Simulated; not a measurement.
# Simulated STM of Pt(100)-(2x1)-Ag, hollow site, part 2 of 2

Wanted: filled- and empty-state images of Pt(100)-(2x1)-Ag, hollow site.

Plane-wave DFT, PBE, built-in PAW (the session's first sound run).

So far, work function, upper face (eV): step 2 (relaxation, PBE) 4.24; step 3 (band densities for the images, PBE) 4.23; step 4 (another functional: hamiltonian.xc = "rpbe") 4.05.

### 5. Another functional: hamiltonian.xc = "r2scan"

This step: plane-wave DFT, r2SCAN, built-in PAW; Tersoff-Hamann images, but for the change named below.

The geometry is kept and the functional is r2SCAN; other changes against the main runs: but for the change named below files and cutoff 420 → 500.

input.yaml

```yaml
crystal:
  lattice:
    - [5.5437171645, 0.0, 0.0]
    - [0.0, 2.7718585823, 0.0]
    - [0.0, 0.0, 24.9705367732]
  atoms:
    - { symbol: Pt, position: [0.25, 0.5, 0.3404011727] }
    - { symbol: Pt, position: [0.75, 0.5, 0.3404011727] }
    - { symbol: Pt, position: [0.0, 0.0, 0.4188936784] }
    - { symbol: Pt, position: [0.5, 0.0, 0.4188936784] }
    - { symbol: Pt, position: [0.25, 0.5, 0.4997151969] }
    - { symbol: Pt, position: [0.75, 0.5, 0.499979946] }
    - { symbol: Pt, position: [-0.0068006073, 0.0, 0.580026127] }
    - { symbol: Pt, position: [0.5068006073, 0.0, 0.580026127] }
    - { symbol: Ag, position: [0.25, 0.5, 0.659837343] }
kpoints:
  mp_grid: { grid: [12, 22, 1] }
hamiltonian:
  xc: r2scan
scf:
  occupations: { method: fermi_dirac, width: 0.05 }
  convergence: { dr2_threshold: 1.0e-09 }
  n_extra_bands: 20
efield:
  axis: 3
  dipole_correction: true
  ramp_position: 0.97
  ramp_width: 0.06
output:
  band_densities: [{ e_range: [-1.0, 0] }, { e_range: [0, 1.0] }]
  write_potential: true
  write_density: true
  volumetric_format: npy
```

Launch:

```sh
$ dft run input.yaml --threads 4 --pin off --max-ram 6144MiB --backend cpu --events-out ev --progress --plain --runs-dir out
```

It took 1.9 min on 4 threads of AMD EPYC 9R45 (Zen 5), shared host; peak memory 4.9 GiB; 7.6 min of CPU time.

Numbers from this step:

```
energy at zero smearing        : -107894.6664 eV
work function, upper face      : 4.148 eV
work function, lower face      : 5.736 eV
dipole along the normal        : 0.1349 e·Å
decay constant at -1 V         : 1.173 Å⁻¹
decay constant at +1 V         : 1.032 Å⁻¹
step between the vacuum levels : -1.589 eV
```

Tip height over the top atom over a1 and a2. Constant current at the density 3.503e-05 e/Å^3, sample bias -1 V.

Ten even steps from '_' (3.01 Å) to '@' (3.72 Å):
```
**##%%@@@@@@@@@@@@%%##**++==::..______..--==++
**##%%@@@@@@@@@@@@%%##**++==::..______..--==++
**##%%@@@@@@@@@@@@%%##**++==::..______..--==++
**##%%@@@@@@@@@@@@%%##**++==::..______..--==++
**##%%@@@@@@@@@@@@%%##**++==::..______..--==++
**##%%@@@@@@@@@@@@%%##**++==::..______..--==++
**##%%@@@@@@@@@@@@%%##**++==::..______..--==++
**##%%@@@@@@@@@@@@%%##**++==::..______..--==++
**##%%@@@@@@@@@@@@%%##**++==::..______..--==**
**##%%@@@@@@@@@@@@%%##**++==::..______..--==**
**##%%@@@@@@@@@@@@%%##**++==::..______..--==**
**##%%@@@@@@@@@@@@%%##**++==::..______..--==**
**##%%@@@@@@@@@@@@%%##**++==::..______..--==**
**##%%@@@@@@@@@@@@%%##**++==::..______..--==**
**##%%@@@@@@@@@@@@%%##**++==::..______..--==**
**##%%@@@@@@@@@@@@%%##**++==::..______..--==++
**##%%@@@@@@@@@@@@%%##**++==::..______..--==++
**##%%@@@@@@@@@@@@%%##**++==::..______..--==++
**##%%@@@@@@@@@@@@%%##**++==::..______..--==++
**##%%@@@@@@@@@@@@%%##**++==::..______..--==++
**##%%@@@@@@@@@@@@%%##**++==::..______..--==++
**##%%@@@@@@@@@@@@%%##**++==::..______..--==++
**##%%@@@@@@@@@@@@%%##**++==::..______..--==++
**##%%@@@@@@@@@@@@%%##**++==::..______..--==++
```
Columns: a1 from 0 to 0.978; rows upwards: a2 from 0 to 0.958.

Tip height over the top atom over a1 and a2. Constant current at the density 1.259e-04 e/Å^3, sample bias +1 V.

Ten even steps from '0' (2.91 Å) to '9' (3.75 Å):
```
67899999987654210001346
67899999987654210001346
67899999987654210001346
67899999987654210001346
67899999987654210001346
67899999987654210001346
67899999987654210001346
67899999988654210001346
67899999988754210001346
67899999988754210001346
67899999988754210001346
67899999988754210001346
67899999988754210001346
67899999988754210001346
67899999988754210001346
67899999988654210001346
67899999987654210001346
67899999987654210001346
67899999987654210001346
67899999987654210001346
67899999987654210001346
67899999987654210001346
67899999987654210001346
67899999987654210001346
```
Columns: a1 from 0 to 0.978; rows upwards: a2 from 0 to 0.958.

The work function comes to 4.15 eV, -0.09 eV from the first level.

### 6. Varying the input

This step: plane-wave DFT, PBE, built-in PAW; Tersoff-Hamann images.

A run with a changed input: it repeats the earlier run that gave the images with kpoints.mp_grid.grid from [12, 22, 1] to [3, 6, 1]; its output block differs too.

Changes to input.yaml since step 5:

```diff
@@ -16,5 +16,5 @@
 kpoints:
-  mp_grid: { grid: [12, 22, 1] }
+  mp_grid: { grid: [3, 6, 1] }
 hamiltonian:
-  xc: r2scan
+  xc: pbe
 scf:
```

It took 4.2 s on 4 threads; peak memory 1.2 GiB.

| quantity | this run | earlier run | difference |
| --- | --- | --- | --- |
| work function, upper face (eV) | 4.118 | 4.234 | -0.12 |
| work function, lower face (eV) | 5.555 | 5.664 | -0.11 |
| dipole along the normal (e·Å) | 0.1220 | 0.1214 | 6.6e-4 |
| decay constant at -1 V (Å⁻¹) | 1.174 | 1.161 | 0.013 |
| corrugation at -1 V, setpoint from 3.5 Å (Å) | 0.6920 | 0.7781 | -0.086 |
| decay constant at +1 V (Å⁻¹) | 0.9850 | 1.020 | -0.035 |
| corrugation at +1 V, setpoint from 3.5 Å (Å) | 0.8079 | 0.9588 | -0.15 |

What moves beyond 0.01 in its unit (for the dipole 0.5 % and 5e-5 e·Å, for corrugations under 0.1 Å a tenth of their size): corrugation at +1 V, setpoint from 3.5 Å (-0.151 Å), work function, upper face (-0.116 eV), work function, lower face (-0.108 eV), corrugation at -1 V, setpoint from 3.5 Å (-0.0861 Å) and decay constant at +1 V (-0.035 Å⁻¹), among others.

The change shows in the results, which are not taken further.

### 7. A changed input: basis.xc_grid = 2

Another changed input: it repeats the earlier run that gave the images with basis.xc_grid to 2; its output block differs too.

Changes to input.yaml since step 6:

```diff
@@ -16,3 +16,3 @@
 kpoints:
-  mp_grid: { grid: [3, 6, 1] }
+  mp_grid: { grid: [12, 22, 1] }
 hamiltonian:
@@ -33 +33,3 @@
   volumetric_format: npy
+basis:
+  xc_grid: 2
```

Elapsed: 46 s, on 4 threads; peak memory 3.4 GiB; 3 min of CPU time.

This step gave:

```
energy at zero smearing        : -107771.5166 eV
work function, upper face      : 4.235 eV
work function, lower face      : 5.664 eV
dipole along the normal        : 0.1214 e·Å
decay constant at -1 V         : 1.160 Å⁻¹
decay constant at +1 V         : 1.019 Å⁻¹
step between the vacuum levels : -1.429 eV
```

Tip height over the top atom over a1 and a2. Constant current at the density 4.070e-05 e/Å^3, sample bias -1 V.

Values in Å, 12 rows by 16 columns, each cell a mean:
```
3.49 3.59 3.67 3.71 3.72 3.70 3.66 3.58 3.45 3.31 3.16 3.02 2.96 3.04 3.18 3.34
3.49 3.59 3.67 3.71 3.72 3.71 3.66 3.58 3.45 3.31 3.16 3.02 2.96 3.04 3.18 3.34
3.49 3.60 3.67 3.71 3.73 3.71 3.66 3.58 3.45 3.31 3.16 3.02 2.97 3.04 3.19 3.34
3.50 3.60 3.67 3.71 3.73 3.71 3.66 3.58 3.46 3.32 3.16 3.03 2.97 3.05 3.19 3.34
3.50 3.60 3.67 3.71 3.73 3.71 3.66 3.59 3.46 3.32 3.17 3.03 2.97 3.05 3.19 3.34
3.50 3.60 3.67 3.72 3.73 3.71 3.66 3.59 3.46 3.32 3.17 3.03 2.97 3.05 3.19 3.35
3.50 3.60 3.67 3.72 3.73 3.71 3.66 3.59 3.46 3.32 3.17 3.03 2.97 3.05 3.19 3.35
3.50 3.60 3.67 3.71 3.73 3.71 3.66 3.58 3.46 3.32 3.17 3.03 2.97 3.05 3.19 3.34
3.50 3.60 3.67 3.71 3.73 3.71 3.66 3.58 3.45 3.32 3.16 3.02 2.97 3.05 3.19 3.34
3.49 3.59 3.67 3.71 3.73 3.71 3.66 3.58 3.45 3.31 3.16 3.02 2.96 3.04 3.18 3.34
3.49 3.59 3.67 3.71 3.72 3.70 3.66 3.58 3.45 3.31 3.16 3.02 2.96 3.04 3.18 3.34
3.49 3.59 3.67 3.71 3.72 3.70 3.66 3.58 3.45 3.31 3.15 3.02 2.96 3.04 3.18 3.33
```
Columns: a1 from 0 to 0.95; rows upwards: a2 from 0 to 0.95.

Tip height over the top atom over a1 and a2. Constant current at the density 1.496e-04 e/Å^3, sample bias +1 V.

Values in Å, 12 rows by 16 columns, each cell a mean:
```
3.49 3.61 3.69 3.74 3.76 3.73 3.68 3.59 3.44 3.27 3.08 2.90 2.82 2.93 3.11 3.30
3.49 3.61 3.69 3.74 3.76 3.74 3.68 3.59 3.44 3.27 3.08 2.90 2.82 2.93 3.11 3.30
3.49 3.61 3.70 3.75 3.76 3.74 3.68 3.59 3.44 3.28 3.09 2.90 2.83 2.93 3.12 3.31
3.50 3.61 3.70 3.75 3.77 3.74 3.69 3.60 3.45 3.28 3.09 2.91 2.83 2.94 3.12 3.31
3.50 3.62 3.70 3.75 3.77 3.74 3.69 3.60 3.45 3.28 3.09 2.91 2.84 2.94 3.13 3.31
3.50 3.62 3.70 3.75 3.77 3.75 3.69 3.60 3.45 3.29 3.09 2.91 2.84 2.94 3.13 3.32
3.50 3.62 3.70 3.75 3.77 3.75 3.69 3.60 3.45 3.28 3.09 2.91 2.84 2.94 3.13 3.31
3.50 3.62 3.70 3.75 3.77 3.74 3.69 3.60 3.45 3.28 3.09 2.91 2.83 2.94 3.12 3.31
3.49 3.61 3.70 3.75 3.76 3.74 3.69 3.60 3.45 3.28 3.09 2.91 2.83 2.94 3.12 3.31
3.49 3.61 3.69 3.74 3.76 3.74 3.68 3.59 3.44 3.27 3.08 2.90 2.83 2.93 3.12 3.31
3.49 3.61 3.69 3.74 3.76 3.73 3.68 3.59 3.44 3.27 3.08 2.90 2.82 2.93 3.11 3.30
3.49 3.60 3.69 3.74 3.76 3.73 3.68 3.59 3.44 3.27 3.08 2.90 2.82 2.93 3.11 3.30
```
Columns: a1 from 0 to 0.95; rows upwards: a2 from 0 to 0.95.

| quantity | this run | earlier run | difference |
| --- | --- | --- | --- |
| work function, upper face (eV) | 4.235 | 4.234 | 7.2e-5 |
| work function, lower face (eV) | 5.664 | 5.664 | 5.7e-5 |
| dipole along the normal (e·Å) | 0.1214 | 0.1214 | -1.2e-6 |
| decay constant at -1 V (Å⁻¹) | 1.160 | 1.161 | -0.0011 |
| corrugation at -1 V, setpoint from 3.5 Å (Å) | 0.7802 | 0.7781 | 0.0021 |
| decay constant at +1 V (Å⁻¹) | 1.019 | 1.020 | -0.0012 |
| corrugation at +1 V, setpoint from 3.5 Å (Å) | 0.9613 | 0.9588 | 0.0025 |

Nothing in the table moves by 0.01 in its unit (for the dipole 0.5 % and 5e-5 e·Å). The run took 15 SCF cycles against 14.

### 8. Results

| Item | Value |
| --- | --- |
| work function | 4.23 eV |
| filled states, sample bias -0.3 V, setpoint the mean density at 3.5 Å | corrugation 0.81 Å, highest over Ag |
| filled states, sample bias -1 V, setpoint the mean density at 3.5 Å | corrugation 0.78 Å, highest over Ag |
| filled states, sample bias -2 V, setpoint the mean density at 3.5 Å | corrugation 0.79 Å, highest over Ag |
| empty states, sample bias +0.3 V, setpoint the mean density at 3.5 Å | corrugation 0.83 Å, highest over Ag |
| empty states, sample bias +1 V, setpoint the mean density at 3.5 Å | corrugation 0.96 Å, highest over Ag |
| empty states, sample bias +2 V, setpoint the mean density at 3.5 Å | corrugation 1.0 Å, highest over Ag |

In words: The bright spots lie over Ag in the filled states and over Ag in the empty states, with corrugations from 0.78 to 1.0 Å. Between 3 and 5 Å the density falls as exp(−2κz) with κ from 0.91 to 1.20 Å⁻¹, so the current drops by a factor of 6.2 to 11 per ångström. The Tersoff-Hamann model takes an s-wave tip and leaves out forces between tip and sample. The in-plane cell was held at the value typed in, not relaxed. Spin-orbit coupling is left out, which matters for the bands of elements this heavy.

[Logs are printed without paths, hosts, clocks, repeated set-up lines and the standing remarks that a program may print on its own settings, such as how far it seeks lower states.]

[Hosts, paths, dates, database ids (printed as entryN), source tags and the programs' standing remarks are cut or masked in the printed files.]
